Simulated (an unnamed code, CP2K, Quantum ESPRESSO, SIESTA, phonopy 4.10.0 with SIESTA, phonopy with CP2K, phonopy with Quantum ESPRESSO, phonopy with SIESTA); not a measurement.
# TaAl (Pm-3m): zone-centre modes from displaced atoms, part 2 of 2

Wanted: relaxed cell and Γ modes of TaAl (Pm-3m), from more than one program.

Quantum ESPRESSO 7.5; DFT PBE, scalar-relativistic, plane waves, SSSP efficiency pseudopotentials (first level; the others are named where they enter).

So far, highest optical zone-centre mode (no LO-TO term) (cm⁻¹): step 5 (force constants by phonopy, Quantum ESPRESSO PBE (own cell)) 286; step 8 (from forces to phonons, CP2K PBE DZVP-MOLOPT-SR-GTH (own cell)) 284.

The structure was built from a prototype and need not be the compound's stable phase.

### 11. Forces on displaced atoms, SIESTA PBE DZP (own cell)

forces.py reads:

```python
import os
import numpy as np
from ase.io import read, write
from ase.units import Rydberg
from ase.calculators.siesta import Siesta
from ase.calculators.siesta.parameters import Species
from glob import glob

def calculator(label):
    return Siesta(label='siesta', directory=label, command='mpirun -n 4 siesta < PREFIX.fdf > PREFIX.out', xc='PBE', basis_set='DZP',
                  energy_shift=0.002 * Rydberg, mesh_cutoff=800 * Rydberg, spin='non-polarized', pseudo_path=os.path.abspath('pseudo'), symlink_pseudos=True,
                  species=[Species(symbol=e, basis_set='DZP', pseudopotential=e + '.psml') for e in ['Al', 'Ta']],
                  fdf_arguments={'kgrid.MonkhorstPack': ['14 0 0 0.0', '0 14 0 0.0', '0 0 14 0.0'], 'SCF.DM.Tolerance': 1e-6, 'MaxSCFIterations': 200, 'SCF.MustConverge': True,
                                 'ElectronicTemperature': '0.1 eV', 'SCF.Mixer.Weight': 0.2, 'SCF.Mixer.History': 8, 'Diag.ParallelOverK': True,
                                 'Grid.CellSampling': ['0.5 0.5 0.0', '0.5 0.0 0.5', '0.0 0.5 0.5']})

forces = []
for name in sorted(glob('POSCAR-*')):
    atoms = read(name, format='vasp')
    atoms.calc = calculator(name.replace('POSCAR', 'disp'))
    forces.append(atoms.get_forces())
    print(name, 'energy', round(atoms.get_potential_energy(), 6), 'eV  largest force', round(float(abs(forces[-1]).max()), 5), 'eV/A', flush=True)
np.save('forces.npy', np.array(forces))
```

POSCAR reads:

```
Al Ta
 1.0000000000000000
     3.2246773000000002    0.0000000000000000    0.0000000000000000
     0.0000000000000000    3.2246773000000002    0.0000000000000000
     0.0000000000000000    0.0000000000000000    3.2246773000000002
 Al  Ta 
   1   1
Direct
  0.0000000000000000  0.0000000000000000  0.0000000000000000
  0.5000000000000000  0.5000000000000000  0.5000000000000000
```

displace.py reads:

```python
import phonopy
from phonopy.interface.calculator import read_crystal_structure, write_supercells_with_displacements

cell, info = read_crystal_structure('POSCAR', interface_mode='vasp')
ph = phonopy.Phonopy(cell, supercell_matrix=[1, 1, 1], primitive_matrix='P')
ph.generate_displacements(distance=0.01)
write_supercells_with_displacements('vasp', ph.supercell, ph.supercells_with_displacements)
ph.save('phonopy_disp.yaml')
print(len(ph.supercells_with_displacements), 'displaced supercells of', len(ph.supercell), 'atoms')
```

Launch:

```bash
> python displace.py
> python forces.py
```

Numbers from this step:

| Item | Value |
| --- | --- |
| net force left over, by displaced cell | 3.00e-5, 0 eV/Å |

The largest force component is 0.071 eV/Å.

### 12. From forces to phonons, SIESTA PBE DZP (own cell)

phonons.py reads:

```python
import numpy as np
import phonopy

ph = phonopy.load('phonopy_disp.yaml', produce_fc=False, is_nac=False)
f = np.load('forces.npy')
ph.forces = f - f.mean(axis=1, keepdims=True)
ph.produce_force_constants()
ph.symmetrize_force_constants()
ph.run_qpoints([[0, 0, 0]])
print('THz', np.round(ph.qpoints.frequencies[0], 3))
ph.set_irreps([0, 0, 0], degeneracy_tolerance=0.05)
ph.show_irreps()
```

Launch:

```bash
> python phonons.py
```

Worked out from the results:

| Property | Result |
| --- | --- |
| highest optical zone-centre mode (no LO-TO term) | 287.5 cm⁻¹ |
| lowest optical zone-centre mode | 287.5 cm⁻¹ |

No LO-TO term; unit eigenvectors of the mass-weighted matrix. Modes at Γ, with each element's share of the kinetic energy:

```
mode  frequency (cm⁻¹)  symmetry  Al %  Ta %
   1               0.0       T1u    13    87
   2               0.0       T1u    13    87
   3               0.0       T1u    13    87
   4             287.5       T1u    87    13
   5             287.5       T1u    87    13
   6             287.5       T1u    87    13
```

The highest optical mode goes from 285.7 cm⁻¹ in the first level to 287.5 cm⁻¹, in a cell 0.1 % smaller.

### 13. Side by side: Quantum ESPRESSO PBE SSSP efficiency 45 (own cell) and SIESTA PBE DZP (own cell)

Modes are paired by rank here, not by symmetry.

Numbers from this step:

| Property | Result |
| --- | --- |
| root-mean-square difference | 1.83 cm⁻¹ |
| largest difference | 1.83 cm⁻¹ |

Mode numbers are those of the first run; the acoustic modes at Γ are left out. Frequencies side by side, by row:

```
q (reciprocal lattice)  mode  Quantum ESPRESSO PBE SSSP efficiency 45 (own cell) (cm⁻¹)  SIESTA PBE DZP (own cell) (cm⁻¹)
                 0 0 0     4                                                      285.7                             287.5
                 0 0 0     5                                                      285.7                             287.5
                 0 0 0     6                                                      285.7                             287.5
```

The largest difference on the solved modes is 1.83 cm⁻¹, 0.64 % of the first level's highest frequency.

### 14. All levels side by side

Results are set side by side.

Optical modes at the zone centre, no LO-TO term. Levels:

```
                                             level  volume (Å³/atom)  highest (cm⁻¹)  median (cm⁻¹)  lowest optical (cm⁻¹)  imaginary modes
Quantum ESPRESSO PBE SSSP efficiency 45 (own cell)             16.78           285.7          285.7                  285.7                0
        CP2K PBE DZVP-MOLOPT-SR-GTH 800 (own cell)             16.75           283.9          283.9                  283.9                0
                         SIESTA PBE DZP (own cell)             16.77           287.5          287.5                  287.5                0
```

The highest mode spans 283.9 to 287.5 cm⁻¹ over the rows.

### 15. Outcome

```json
{"space group after relaxation": "Pm-3m", "highest and lowest optical mode, Quantum ESPRESSO PBE SSSP efficiency 45 (own cell)": "286 and 286 cm⁻¹", "highest and lowest optical mode, CP2K PBE DZVP-MOLOPT-SR-GTH 800 (own cell)": "284 and 284 cm⁻¹", "highest and lowest optical mode, SIESTA PBE DZP (own cell)": "288 and 288 cm⁻¹", "highest optical zone-centre mode (no LO-TO term) (first level)": "285.7 cm⁻¹"}
```

What this shows: With Quantum ESPRESSO PBE the optical modes of TaAl at the zone centre lie at 286 cm⁻¹, so it is stable at Γ. Each in its own relaxed cell, CP2K PBE DZVP-MOLOPT-SR-GTH 800 misses Quantum ESPRESSO PBE SSSP efficiency 45 by 0.62 %, and SIESTA PBE DZP, the farthest, misses it by 0.64 % of its highest frequency (root mean square). CP2K PBE DZVP-MOLOPT-SR-GTH 800 (own cell) and SIESTA PBE DZP (own cell) stand 1.3 % apart by the same measure. Where modes are paired by rank, a crossing of modes can hide larger changes than these shares show. No row of the table has an imaginary mode at the zone centre; other wavevectors were not solved. These are harmonic frequencies at zero temperature: anharmonic shifts and linewidths and thermal expansion are left out. Spin-orbit coupling is left out, which can matter for the heavy elements here. In a metal the frequencies hang on the k mesh and the smearing, most of all near Kohn anomalies. The structure is a hypothetical one, built on a prototype. The electrons are smeared by 0.0999611 and 0.1 eV in the forces, which acts like an electron temperature; in a metal or semimetal, modes can move by several per cent with it and with the k mesh.

[Host names and launcher messages were left out of these logs when they were recorded.]

[Logs are printed without paths, hosts, clocks, repeated set-up lines and the standing remarks that a program may print on its own settings, such as how far it seeks lower states.]

[Hosts, paths, dates, database ids (printed as entryN), source tags and the programs' standing remarks are cut or masked in the printed files.]
